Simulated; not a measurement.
# Zr2CCl2 MXene bilayer (AB) in a perpendicular field, part 3 of 4

Aim: how the Zr2CCl2 MXene bilayer (AB) screens a field along its normal, and what the field does to its bands. A positive field points along +c.

Plane-wave DFT, PBE-D3(BJ), built-in PAW (the session's first sound run).

So far. Step 8 (Atoms held, field -0.25 V/Å): The dipole is -0.231 e·Å.

## (9) Response, atoms held

This step: plane-wave DFT, PBE-D3(BJ), built-in PAW; response to a field along the normal, atoms held.

The dipoles give the slope, and the difference of two potentials shows where the field is screened.

This step gave:

- equivalent conductor thickness p/(ε₀AE): 16.61 Å
- distance between the outer atoms: 15.39 Å

Table of dipole of the cell by applied field:

| applied field (V/Å) | dipole of the cell (e·Å) |
| --- | --- |
| -0.250 | -0.231 |
| -0.030 | -0.0277 |
| 0.000 | -2.4e-7 |
| 0.030 | 0.0277 |
| 0.150 | 0.139 |
| 0.250 | 0.231 |

Local field over the applied field, running mean. From the potentials at -0.03 and 0.03 V/Å; running mean over 2.5 Å. Local field over applied field against z:

| z (Å) | local field over applied field |
| --- | --- |
| 4.5 | 1.000 |
| 5.0 | 0.999 |
| 5.5 | 0.995 |
| 6.0 | 0.984 |
| 6.5 | 0.952 |
| 7.0 | 0.871 |
| 7.5 | 0.732 |
| 8.0 | 0.563 |
| 8.5 | 0.396 |
| 9.0 | 0.264 |
| 9.5 | 0.175 |
| 10.0 | 0.125 |
| 10.5 | 0.101 |
| 11.0 | 0.0789 |
| 11.5 | 0.0423 |
| 12.0 | 0.0117 |
| 12.5 | 0.00283 |
| 13.0 | 1.7e-4 |
| 13.5 | -2.1e-4 |
| 14.0 | 5.3e-4 |
| 14.5 | -5.1e-4 |
| 15.0 | -0.00234 |
| 15.5 | -0.00283 |
| 16.0 | -0.00315 |
| 16.5 | -0.00359 |
| 17.0 | -0.00351 |
| 17.5 | -0.00303 |
| 18.0 | -0.00277 |
| 18.5 | -0.00203 |
| 19.0 | -6.8e-5 |
| 19.5 | 4.7e-4 |
| 20.0 | -3.7e-4 |
| 20.5 | 6.0e-4 |
| 21.0 | 0.00375 |
| 21.5 | 0.0163 |
| 22.0 | 0.0508 |
| 22.5 | 0.0847 |
| 23.0 | 0.105 |
| 23.5 | 0.134 |
| 24.0 | 0.191 |
| 24.5 | 0.289 |
| 25.0 | 0.430 |
| 25.5 | 0.600 |
| 26.0 | 0.766 |
| 26.5 | 0.894 |
| 27.0 | 0.962 |
| 27.5 | 0.988 |
| 28.0 | 0.996 |
| 28.5 | 0.999 |
| 29.0 | 1.000 |

Electrons, planar mean, per unit field. Induced electron density against z:

z (Å), induced electron density (e/Å³ per V/Å) and a bar from the least value:
```
        5    0.00001 ##############
        6    0.00006 ###############
        7    0.00065 #################
        8    0.00351 ##############################
        9    0.00099 ###################
       10   -0.00072 ###########
       11    0.00089 ##################
       12    0.00017 ###############
       13   -0.00012 ##############
       14    0.00006 ###############
       15    0.00001 ##############
       16    0.00001 ##############
       17    0.00000 ##############
       18   -0.00002 ##############
       19    0.00002 ##############
       20   -0.00003 ##############
       21    0.00002 ##############
       22   -0.00015 ##############
       23   -0.00084 ###########
       24    0.00013 ###############
       25   -0.00322 
       26   -0.00146 ########
       27   -0.00016 ##############
       28   -0.00001 ##############
       29    0.00000 ##############
```

By hand: between -0.03 and 0.03 V/Å the dipole changes by 0.05543 e·Å, a slope of 0.9238 e·Å²/V. A perfect conductor of thickness t has p = ε₀AEt, so t = 180.95 × 0.9238 / 10.064 = 16.61 Å (e/ε₀ = 180.95 V·Å, A in Å²).

The induced dipole is that of a conductor 16.61 Å thick.

## (10) Field on, atoms free, field 0.1 V/Å

This step: plane-wave DFT, PBE-D3(BJ), built-in PAW.

Now the atoms may follow the field. A weak field makes forces of meV/Å to tens of meV/Å, so the force tolerance is set well below the usual one.

The input, input.yaml:

```yaml
crystal:
  lattice:
    - [3.4089361831, 0.0, 0.0]
    - [-1.7044680915, 2.9522253344, 0.0]
    - [0.0, 0.0, 33.3915587387]
  atoms:
    - { symbol: Cl, position: [0.3333333333, 0.6666666667, 0.2695291966] }
    - { symbol: Zr, position: [0.6666666667, 0.3333333333, 0.323164927] }
    - { symbol: C, position: [0.0, 0.0, 0.358988921] }
    - { symbol: Zr, position: [0.3333333333, 0.6666666667, 0.3948305599] }
    - { symbol: Cl, position: [0.6666666667, 0.3333333333, 0.4483005985] }
    - { symbol: Cl, position: [0.6666666667, 0.3333333333, 0.5516994015] }
    - { symbol: Zr, position: [0.0, 0.0, 0.6051694401] }
    - { symbol: C, position: [0.3333333333, 0.6666666667, 0.641011079] }
    - { symbol: Zr, position: [0.6666666667, 0.3333333333, 0.676835073] }
    - { symbol: Cl, position: [0.0, 0.0, 0.7304708034] }
kpoints:
  mp_grid: { grid: [12, 12, 1] }
hamiltonian:
  xc: pbe
  dispersion: d3bj
scf:
  occupations: { method: fermi_dirac, width: 0.02585 }
  convergence: { dr2_threshold: 1.0e-10 }
efield:
  axis: 3
  dipole_correction: true
  ramp_position: 0.9617
  ramp_width: 0.0767
  amplitude: 0.1
relax:
  f_tol: 0.001
  max_steps: 60
output:
  write_potential: true
  write_density: true
  volumetric_format: npy
```

Run with:

```sh
$ dft run input.yaml --threads 8 --pin off --max-ram 12288MiB --backend cpu --events-out ev --progress --plain --runs-dir out
```

Numbers of over 12 decimals in the logs are rounded to 6 here.

The program printed:

```text
[...]
Crystal: 10 atoms, lattice volume = 336.051 Å³
Basis set: ecut = 420 eV, 6603 PW (Γ), exchange–correlation on 48×48×450 points (8 copies of the dense FFT grid, shifted against one another)
Bands: 52, of which v1, the nominal top of the filled ones, is band 42 counted from 1 (41 counted from 0)
Symmetry: 6 space group operations
k-points: 19 of 144 (time reversal used)
[...]
SCF iter   1: F=—  HF=-21582.256053 eV  |F-HF|=—  |Δ(HF+E_count)|=         —  Δρ=6.72e-2  dr2=4.13e1  ethr=3.10e-3  p=0.096 e·Å  D=5.18e-2 V/Å  ΔV_dip=-1.73 eV  dr2_dipole=1.49e-3  V_vac-E_F(+/−)=7.94/6.65 eV  ⟨swp⟩=8.4  Hψ=4493  notcnv=0
[...]
SCF iter  17: F=-21573.376954 eV  HF=-21573.376954 eV  |F-HF|=7.09e-10  |Δ(HF+E_count)|=   4.84e-9  Δρ=1.58e-7  dr2=8.08e-11  ethr=1.00e-12  p=0.092 e·Å  D=4.96e-2 V/Å  ΔV_dip=-1.66 eV  dr2_dipole=1.05e-12  V_vac-E_F(+/−)=4.93/3.57 eV  ⟨swp⟩=7.1  Hψ=6257  notcnv=0
SCF 1 converged in 17 iterations: F = -21573.376954 eV  dr2 = 8.08e-11
[...]
relax step   1: F+E_penalty+E_count = -21573.37695352 eV  Δ(F+E_penalty+E_count) = +0.000e0 eV  max|allowed force component| = 3.532e-2 eV/Å  Δτ_max = 0.0000 Å  (17 SCF iters, accepted)
[...]
SCF iter   9: F=-21573.376920 eV  HF=-21573.376920 eV  |F-HF|=1.13e-10  |Δ(HF+E_count)|=  3.64e-10  Δρ=7.02e-8  dr2=1.67e-11  ethr=1.00e-12  p=0.094 e·Å  D=5.06e-2 V/Å  ΔV_dip=-1.69 eV  dr2_dipole=6.94e-13  V_vac-E_F(+/−)=4.92/3.59 eV  ⟨swp⟩=7.4  Hψ=5457  notcnv=0
SCF 2 converged in 9 iterations: F = -21573.376920 eV  dr2 = 1.67e-11
relax step   2: F+E_penalty+E_count = -21573.37691989 eV  Δ(F+E_penalty+E_count) = +3.363e-5 eV  max|allowed force component| = 5.136e-2 eV/Å  Δτ_max = 0.0036 Å  (9 SCF iters, rejected (line search))
SCF iter   1: F=—  HF=-21573.377316 eV  |F-HF|=—  |Δ(HF+E_count)|=         —  Δρ=1.24e-4  dr2=3.32e-4  ethr=3.86e-6  p=0.094 e·Å  D=5.06e-2 V/Å  ΔV_dip=-1.69 eV  dr2_dipole=1.36e-4  V_vac-E_F(+/−)=4.92/3.59 eV  ⟨swp⟩=2.4  Hψ=1634  notcnv=0  defer=48
[...]
SCF iter   8: F=-21573.377004 eV  HF=-21573.377004 eV  |F-HF|=1.06e-10  |Δ(HF+E_count)|=  8.91e-10  Δρ=1.52e-7  dr2=9.60e-11  ethr=1.00e-12  p=0.093 e·Å  D=5.01e-2 V/Å  ΔV_dip=-1.67 eV  dr2_dipole=4.21e-12  V_vac-E_F(+/−)=4.93/3.58 eV  ⟨swp⟩=6.5  Hψ=6195  notcnv=0
SCF 3 converged in 8 iterations: F = -21573.377004 eV  dr2 = 9.60e-11
relax step   3: F+E_penalty+E_count = -21573.37700382 eV  Δ(F+E_penalty+E_count) = -5.030e-5 eV  max|allowed force component| = 2.581e-3 eV/Å  Δτ_max = 0.0017 Å  (8 SCF iters, accepted)
[...]
relax step   4: F+E_penalty+E_count = -21573.37700383 eV  Δ(F+E_penalty+E_count) = -7.411e-9 eV  max|allowed force component| = 2.592e-3 eV/Å  Δτ_max = 0.0000 Å  (5 SCF iters, accepted)
[...]
relax step   5: F+E_penalty+E_count = -21573.37700480 eV  Δ(F+E_penalty+E_count) = -9.713e-7 eV  max|allowed force component| = 1.679e-3 eV/Å  Δτ_max = 0.0010 Å  (7 SCF iters, accepted)
SCF iter   1: F=—  HF=-21573.377300 eV  |F-HF|=—  |Δ(HF+E_count)|=         —  Δρ=1.11e-5  dr2=1.68e-6  ethr=1.92e-8  p=0.093 e·Å  D=5.01e-2 V/Å  ΔV_dip=-1.67 eV  dr2_dipole=2.28e-9  V_vac-E_F(+/−)=4.93/3.58 eV  ⟨swp⟩=2.0  Hψ=1695  notcnv=0  defer=51
[...]
SCF iter   6: F=-21573.377005 eV  HF=-21573.377005 eV  |F-HF|=5.09e-11  |Δ(HF+E_count)|=  2.15e-10  Δρ=8.48e-8  dr2=2.65e-11  ethr=1.00e-12  p=0.093 e·Å  D=5.01e-2 V/Å  ΔV_dip=-1.67 eV  dr2_dipole=1.98e-12  V_vac-E_F(+/−)=4.93/3.58 eV  ⟨swp⟩=8.1  Hψ=5455  notcnv=0
SCF 6 converged in 6 iterations: F = -21573.377005 eV  dr2 = 2.65e-11
relax step   6: F+E_penalty+E_count = -21573.37700499 eV  Δ(F+E_penalty+E_count) = -1.983e-7 eV  max|allowed force component| = 8.608e-4 eV/Å  Δτ_max = 0.0002 Å  (6 SCF iters, accepted)
[...]
the search or the solves at the SCF's close seem to have found levels that the self-consistency loop had missed (the run counts 2). By its estimate they hold under 1e-12 electrons; where the run keeps them, the occupations were computed again with them
[...]
SCF converged after 6 iterations
Free energy (F): -21573.377005 eV
[...]
Internal energy: -21573.372489 eV  (E = F + TS)
E sigma→0 (E₀):  -21573.374747 eV
Entropy (-TS):   -0.004516 eV (-0.452 meV/atom)
Fermi energy:    4.046272 eV
Dipole field:    D = 0.050091 V/Å  (p = 0.093025 e·Å, saw-weighted, corrected)
Work function:   not extracted (applied field tilts the vacuum); planar V_es + V_field profile in the machine report
[...]
--- Forces (eV/Å), atoms counted from 1 ---
  atom   1  Cl     0.00000000    -0.00000000     0.00013077
  atom   2  Zr    -0.00000000     0.00000000     0.00012646
  atom   3  C      0.00000000     0.00000000    -0.00053560
  atom   4  Zr     0.00000000     0.00000000     0.00028644
  atom   5  Cl    -0.00000000     0.00000000     0.00004865
  atom   6  Cl     0.00000000    -0.00000000    -0.00008978
  atom   7  Zr    -0.00000000     0.00000000     0.00044207
  atom   8  C     -0.00000000     0.00000000    -0.00086083
  atom   9  Zr     0.00000000    -0.00000000     0.00033413
  atom  10  Cl    -0.00000000     0.00000000     0.00011700
  max |Σ_I F_I| component: 7.04e-7 eV/Å
--- Band table (eV; the first three rows and the last of 19) ---
  k-point 0: bands = [... 38 lower, 1.3780, 1.3780, 4.0658, 4.0658, 4.0740, 4.0740, 4.5203, 4.5809, ... 6 higher]
  k-point 1: bands = [... 38 lower, 1.2797, 1.3030, 3.8639, 3.8732, 4.2152, 4.2241, 4.5824, 4.6465, ... 6 higher]
  k-point 2: bands = [... 38 lower, 1.1553, 1.1742, 3.3498, 3.3643, 4.6190, 4.6292, 4.7696, 4.8382, ... 6 higher]
  k-point 18: bands = [... 38 lower, 1.0690, 1.0759, 4.5851, 4.6010, 4.9590, 5.0046, 5.0231, 5.0821, ... 6 higher]
--- Relaxed structure (6 steps of the walk, 5 accepted, 0 SCFs on fresh bases) ---
  F+E_penalty+E_count = -21573.37700499 eV   max|allowed force component| = 8.608e-4 eV/Å
  atoms:
    - { symbol: Cl, position: [0.333333, 0.666667, 0.269445] }
    - { symbol: Zr, position: [0.666667, 0.333333, 0.323160] }
    - { symbol: C, position: [-1.7797636718335935e-17, -2.220446049258423e-17, 0.358958] }
    - { symbol: Zr, position: [0.333333, 0.666667, 0.394791] }
    - { symbol: Cl, position: [0.666667, 0.333333, 0.448267] }
    - { symbol: Cl, position: [0.666667, 0.333333, 0.551732] }
    - { symbol: Zr, position: [-1.7702318809188454e-17, -2.2204460492583334e-17, 0.605226] }
    - { symbol: C, position: [0.333333, 0.666667, 0.641055] }
    - { symbol: Zr, position: [0.666667, 0.333333, 0.676891] }
    - { symbol: Cl, position: [-1.775765278028023e-17, -2.2204460492583864e-17, 0.730476] }
```

It took 30 s on 8 threads of AMD EPYC 7R32 (Zen 2), shared host; peak memory 1.2 GiB.

No atom moved by 0.005 Å in the relaxation.

Numbers from this step:

```
energy at zero smearing : -21573.3747 eV
dipole along the normal : 0.09303 e·Å
```

The relaxation took 6 steps and lowered the energy by 5.1e-5 eV; the largest force on the free atoms ends at 8.6e-4 eV/Å.

The dipole is 0.0930 e·Å.

## (11) Field on, atoms free, field -0.1 V/Å

The opposite sign, again from the field-free geometry; the difference of the two cancels what relaxes without a field.

Edit input.yaml of step 10 so:

```diff
@@ -29,3 +29,3 @@
   ramp_width: 0.0767
-  amplitude: 0.1
+  amplitude: -0.1
 relax:
```

The program printed:

```text
[...]
Crystal: 10 atoms, lattice volume = 336.051 Å³
Basis set: ecut = 420 eV, 6603 PW (Γ), exchange–correlation on 48×48×450 points (8 copies of the dense FFT grid, shifted against one another)
Bands: 52, of which v1, the nominal top of the filled ones, is band 42 counted from 1 (41 counted from 0)
Symmetry: 6 space group operations
k-points: 19 of 144 (time reversal used)
[...]
- { symbol: C, position: [-1.7811282924653397e-17, -2.2204460492584385e-17, 0.358945] }
    - { symbol: Zr, position: [0.333333, 0.666667, 0.394774] }
    - { symbol: Cl, position: [0.666667, 0.333333, 0.448268] }
    - { symbol: Cl, position: [0.666667, 0.333333, 0.551733] }
[...]
- { symbol: C, position: [0.333333, 0.666667, 0.641042] }
    - { symbol: Zr, position: [0.666667, 0.333333, 0.676840] }
[...]
[key lines of the parts left out:]
SCF converged after 6 iterations
Free energy (F): -21573.377005 eV
Fermi energy:    4.046440 eV
Dipole field:    D = -0.050091 V/Å  (p = -0.093025 e·Å, saw-weighted, corrected)
```

Elapsed: 28 s, on 8 threads; peak memory 1.2 GiB; 3.4 min of CPU time.

Hardly anything moved in the relaxation; the energy changed by under 0.2 meV an atom.

This step gave:

```yaml
dipole_along_the_normal: -0.09303 e·Å
```

The relaxation took 6 steps and lowered the energy by 5.1e-5 eV; the largest force on the free atoms ends at 8.6e-4 eV/Å.

The dipole is -0.0930 e·Å.

## (12) Response, atoms relaxed

This step: plane-wave DFT, PBE-D3(BJ), built-in PAW; response to a field along the normal, atoms relaxed.

The same analysis on the two relaxed runs holds the ionic part too; their mesh is coarser, so small differences from the held value can come from that.

This step gave:

```
equivalent conductor thickness p/(ε₀AE) : 16.73 Å
```

Table of dipole of the cell by applied field:

| applied field (V/Å) | dipole of the cell (e·Å) |
| --- | --- |
| -0.1000 | -0.0930 |
| 0.1000 | 0.0930 |

Local field over the applied field, running mean. From the potentials at -0.1 and 0.1 V/Å; running mean over 2.5 Å. The local field over applied field by z:

z (Å), local field over applied field and a bar from the least value:
```
      4.5      1.000 ##############################
      5.0      0.999 ##############################
      5.5      0.995 ##############################
      6.0      0.982 #############################
      6.5      0.941 ############################
      7.0      0.808 #########################
      7.5      0.690 #####################
      8.0      0.619 ###################
      8.5      0.480 ###############
      9.0      0.328 ###########
      9.5      0.216 ########
     10.0      0.073 ###
     10.5     -0.016 #
     11.0     -0.043 
     11.5     -0.028 #
     12.0     -0.001 #
     12.5      0.045 ###
     13.0      0.019 ##
     13.5      0.003 #
     14.0     -0.015 #
     14.5      0.005 ##
     15.0      0.024 ##
     15.5      0.017 ##
     16.0      0.015 ##
     16.5      0.013 ##
     17.0      0.014 ##
     17.5      0.016 ##
     18.0      0.019 ##
     18.5      0.022 ##
     19.0     -0.001 #
     19.5     -0.014 #
     20.0      0.006 ##
     20.5      0.027 ##
     21.0      0.039 ###
     21.5     -0.012 #
     22.0     -0.027 #
     22.5     -0.048 
     23.0     -0.002 #
     23.5      0.106 ####
     24.0      0.236 ########
     24.5      0.355 ############
     25.0      0.521 ################
     25.5      0.636 ####################
     26.0      0.706 ######################
     26.5      0.847 ##########################
     27.0      0.954 #############################
     27.5      0.986 ##############################
     28.0      0.996 ##############################
     28.5      0.999 ##############################
     29.0      1.000 ##############################
```

Electrons, planar mean, per unit field. Induced electron density against z:

| z (Å) | induced electron density (e/Å³ per V/Å) |
| --- | --- |
| 4.5 | 1.5e-6 |
| 5.0 | 5.3e-6 |
| 5.5 | 1.9e-5 |
| 6.0 | 6.8e-5 |
| 6.5 | 2.3e-4 |
| 7.0 | 7.8e-4 |
| 7.5 | 0.00256 |
| 8.0 | 0.00755 |
| 8.5 | 0.00981 |
| 9.0 | 0.00135 |
| 9.5 | -0.00892 |
| 10.0 | -0.0120 |
| 10.5 | -0.00592 |
| 11.0 | 0.00418 |
| 11.5 | 0.00708 |
| 12.0 | 0.00123 |
| 12.5 | -0.00131 |
| 13.0 | -7.7e-4 |
| 13.5 | 0.00245 |
| 14.0 | 0.00227 |
| 14.5 | 4.5e-4 |
| 15.0 | 5.4e-5 |
| 15.5 | -2.0e-4 |
| 16.0 | -1.6e-4 |
| 16.5 | -3.7e-5 |
| 17.0 | 6.0e-5 |
| 17.5 | 1.9e-4 |
| 18.0 | 1.4e-4 |
| 18.5 | -8.8e-5 |
| 19.0 | -6.2e-4 |
| 19.5 | -0.00295 |
| 20.0 | -0.00146 |
| 20.5 | 0.00140 |
| 21.0 | 5.7e-4 |
| 21.5 | -0.00169 |
| 22.0 | -0.00858 |
| 22.5 | -0.00235 |
| 23.0 | 0.00943 |
| 23.5 | 0.0116 |
| 24.0 | 0.00584 |
| 24.5 | -0.00177 |
| 25.0 | -0.0112 |
| 25.5 | -0.00609 |
| 26.0 | -0.00197 |
| 26.5 | -6.1e-4 |
| 27.0 | -1.8e-4 |
| 27.5 | -5.2e-5 |
| 28.0 | -1.5e-5 |
| 28.5 | -4.0e-6 |
| 29.0 | -1.1e-6 |

The induced dipole is that of a conductor 16.73 Å thick.

(Part 3 of 4 ends here.)

[Logs are printed without paths, hosts, clocks, repeated set-up lines and the standing remarks that a program may print on its own settings, such as how far it seeks lower states.]

[Hosts, paths, dates, database ids (printed as entryN), source tags and the programs' standing remarks are cut or masked in the printed files.]

[Maps of the electrostatic potential energy from the program leave out the sawtooth potential of an applied field or a dipole correction, so their vacuum need not be flat; planar profiles and work functions include it.]
